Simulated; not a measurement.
# ZrSe2 monolayer (2H) under uniaxial strain along the armchair direction, normal to a, with the width clamped, part 2 of 2

Aim: how do the optical modes of ZrSe2 monolayer (2H) shift and split under this strain?

DFT LDA, scalar-relativistic, plane waves, PAW; PAW set soft_1.

So far, highest optical mode at the zone centre (no LO-TO term) (cm⁻¹): step 4 (modes at rest) 260; step 6 (strain 5 %) 243.

### Step 7. A member of the series: uniaxial strain of -3 % along the armchair direction, normal to a, with the width clamped

The cell takes a uniaxial strain of -3 % along the armchair direction, normal to a, with the width clamped. The cell is held, and the atoms relax in it.

input.yaml reads:

```yaml
crystal:
  lattice:
    - [3.6130792839, 0.0, 0.0]
    - [-1.806539642, 3.0351478923, 0.0]
    - [0.0, 0.0, 30.46]
  atoms:
    - { symbol: Zr, position: [0.3314582705, 0.6629165409, 0.3282994091] }
    - { symbol: Se, position: [0.6676041981, 0.3352083962, 0.3835510295] }
    - { symbol: Se, position: [0.6676041981, 0.3352083962, 0.2730477887] }
  periodic: [true, true, false]
kpoints:
  mp_grid: { grid: [9, 9, 1] }
hamiltonian:
  xc: lda
  pseudopotentials: { kind: paw, paw: { folder: soft_1 }, xc_functional: pbe }
scf:
  occupations: { method: gaussian, width: 0.02 }
output:
  forces: true
  stress: true
  eigenvalues: true
relax:
  adjacent_minimum: "off"
  f_tol: 0.001
  max_steps: 60
```

Run with:

```
> dft run input.yaml --threads 4 --pin off --max-ram 16384MiB --backend cpu --events-out ev --progress --plain --runs-dir out
```

It took 29 s on 4 threads of Arm Neoverse V1, shared host; peak memory 0.7 GiB; 1.9 min of CPU time.

Relaxation path:

| step | energy less that of the first step (eV) | largest force component (eV/Å) |
| --- | --- | --- |
| 1 | 0.0000 | 0.0792 |
| 2 | 0.0017 | 0.1851 |
| 3 | -0.0008 | 0.0293 |
| 4 | -0.0008 | 0.0018 |
| 5 | -0.0008 | 0.0000 |

Relaxation step 2 was tried and not accepted.

Forces are held to the 4 operations that the run works with; a distortion that breaks them can't arise in this run.

The relaxed structure:

```xyz
3
Lattice="3.6131 0.0000 0.0000 -1.8065 3.0351 0.0000 0.0000 0.0000 30.4600" Properties=species:S:1:pos:R:3
Zr    0.0000    2.0046   10.0000
Se    1.8065    1.0211   11.6883
Se    1.8065    1.0211    8.3117
```

Numbers from this step:

- gap on the k-mesh: 0.5871 eV
- area per atom: 3.655 Å²

The largest force component left is 0.022 meV/Å.

### Step 8. Modes of this member: uniaxial strain of -3 % along the armchair direction, normal to a, with the width clamped

The zone-centre modes follow for uniaxial strain of -3 % along the armchair direction, normal to a, with the width clamped.

input.yaml, the sections that differ from step 7:

```yaml
crystal:
  lattice:
    - [3.6130792839, 0.0, 0.0]
    - [-1.806539642, 3.0351478923, 0.0]
    - [0.0, 0.0, 30.46]
  atoms:
    - { symbol: Zr, position: [0.3302266744, 0.6604533488, 0.3282994091] }
    - { symbol: Se, position: [0.6682199961, 0.3364399922, 0.3837246221] }
    - { symbol: Se, position: [0.6682199961, 0.3364399922, 0.2728741961] }
  periodic: [true, true, false]
scf:
  occupations: { method: fixed }
output:
  eigenvalues: true
phonons:
  method: dfpt
# kpoints, hamiltonian: as in step 7
# relax: removed
```

The job ended after 74 s (4 threads; peak memory 1.2 GiB).

Numbers from this step:

| Quantity | Value |
| --- | --- |
| sum-rule residual before enforcement | 3.15e-4 eV/Å² |
| highest optical mode at the zone centre (no LO-TO term) | 267.7 cm⁻¹ |
| lowest optical zone-centre mode | 63.47 cm⁻¹ |

Without the LO-TO term. Patterns of degenerate modes are one choice out of their space. Modes at Γ, with each element's share of the kinetic energy:

| mode | frequency (cm⁻¹) | symmetry | Zr % | Se % |
| --- | --- | --- | --- | --- |
| 1 | 0.0 | acoustic | 37 | 63 |
| 2 | 0.0 | acoustic | 37 | 63 |
| 3 | 0.0 | acoustic | 37 | 63 |
| 4 | 63.5 | B1 | 0 | 100 |
| 5 | 79.4 | A2 | 0 | 100 |
| 6 | 177.8 | A1 | 63 | 37 |
| 7 | 198.8 | B2 | 63 | 37 |
| 8 | 219.0 | A1 | 0 | 100 |
| 9 | 267.7 | B1 | 63 | 37 |

The lowest optical mode is real, 63.5 cm⁻¹, and the highest lies at 267.7 cm⁻¹.

For the highest optical mode at the zone centre (no LO-TO term), step 4 gave 260 cm⁻¹; this run, with strain -3 %, gives 268 cm⁻¹ (+3 %).

### Step 9. All members side by side

The members are set side by side, also those not shown above.

Energies are extrapolated to zero smearing, and E0 is that at rest; the cell is clamped and the atoms are relaxed. State of the crystal along the series:

| strain (%) | E - E0 (meV/atom) | gap on mesh (eV) |
| --- | --- | --- |
| -3 | 8.323 | 0.5871 |
| -2 | 3.691 | 0.6526 |
| -1 | 0.9196 | 0.6761 |
| 0 | 0 | 0.6966 |
| 1 | 0.9047 | 0.6749 |
| 2 | 3.587 | 0.6452 |
| 3 | 7.992 | 0.6157 |
| 4 | 14.07 | 0.5863 |
| 5 | 21.74 | 0.5575 |

Optical modes are counted from below at rest and tracked from member to member by their patterns, and modes that stay within 0.3 cm⁻¹ of each other stand once; labels, where given, are those at rest, then, where named, those of the strained cell; the cell is clamped and the atoms are relaxed. Optical modes along the series:

| strain (%) | optical mode 1 E'' to A2 single part (cm⁻¹) | optical mode 2 E'' single part (cm⁻¹) | optical mode 3 E' single part (cm⁻¹) | optical mode 4 E' to A1 single part (cm⁻¹) | optical mode 5 A1' to A1 (cm⁻¹) | optical mode 6 A2'' (cm⁻¹) |
| --- | --- | --- | --- | --- | --- | --- |
| -3 | 79.42 | 63.47 | 198.8 | 177.8 | 219 | 267.7 |
| -2 | 74.37 | 64.58 | 196.1 | 184.2 | 218.5 | 265.3 |
| -1 | 69.34 | 64.76 | 193.9 | 188.8 | 217.9 | 262.5 |
| 0 | 64.17 | 64.17 | 192 | 192 | 217.3 | 259.5 |
| 1 | 58.69 | 62.9 | 190.2 | 193.9 | 216.6 | 256.4 |
| 2 | 52.75 | 60.95 | 188.7 | 194.9 | 216.1 | 253.1 |
| 3 | 46.1 | 58.34 | 187.2 | 195 | 215.6 | 249.7 |
| 4 | 38.23 | 55.09 | 185.7 | 194.4 | 215.3 | 246.3 |
| 5 | 28.28 | 51.02 | 184.4 | 193.1 | 215.1 | 242.8 |

Value and slope at zero strain of a cubic (a lower polynomial where under five rows exist) through the rows within 2 % of rest. Slopes at rest:

| mode | frequency (cm⁻¹) | shift per percent of strain (cm⁻¹) |
| --- | --- | --- |
| optical mode 1 E'' to A2 single part | 64.2 | -5.3 |
| optical mode 2 E'' single part | 64.2 | -0.94 |
| optical mode 3 E' single part | 192 | -1.81 |
| optical mode 4 E' to A1 single part | 192 | 2.53 |
| optical mode 5 A1' to A1 | 217.3 | -0.66 |
| optical mode 6 A2'' | 259.5 | -3.08 |

### Step 10. Outcome

| Item | Value |
| --- | --- |
| members | 9 |
| highest optical mode at the zone centre (no LO-TO term), at rest | 259.5 cm⁻¹ |
| optical mode 3 E' single part, shift per percent | -1.81 cm⁻¹ |
| optical mode 4 E' to A1 single part, shift per percent | 2.53 cm⁻¹ |
| optical mode 5 A1' to A1, shift per percent | -0.66 cm⁻¹ |
| optical mode 6 A2'', shift per percent | -3.08 cm⁻¹ |

What this shows: The strain lowers the symmetry: the level at 192.0 cm⁻¹ splits, into 184.4 and 193.1 cm⁻¹ at +5 %. Within 2 % of rest optical mode 2 E'' single part and optical mode 4 E' to A1 single part bend away from a straight line, so a single slope holds only near rest. The fastest shift in the table of slopes is -5.3 cm⁻¹ for each percent (optical mode 1 E'' to A2 single part). The width is clamped, so the contraction across the strain that a free sheet shows is left out. These are harmonic frequencies at zero temperature: anharmonic shifts, linewidths and thermal expansion are left out. The starting cell was built on a prototype and not taken from a measurement. The PAW files were made for PBE; the program adapts parts of them to the functional of the run, but their partial waves stay those of PBE, an approximation that was not tested in this session. Only the zone centre was solved, so an instability at another wavevector cannot show here. In a sheet the LO-TO splitting vanishes at the zone centre, so no such term is missing here.

[Logs are printed without paths, hosts, clocks, repeated set-up lines and the standing remarks that a program may print on its own settings, such as how far it seeks lower states.]

[Hosts, paths, dates, database ids (printed as entryN), source tags and the programs' standing remarks are cut or masked in the printed files.]
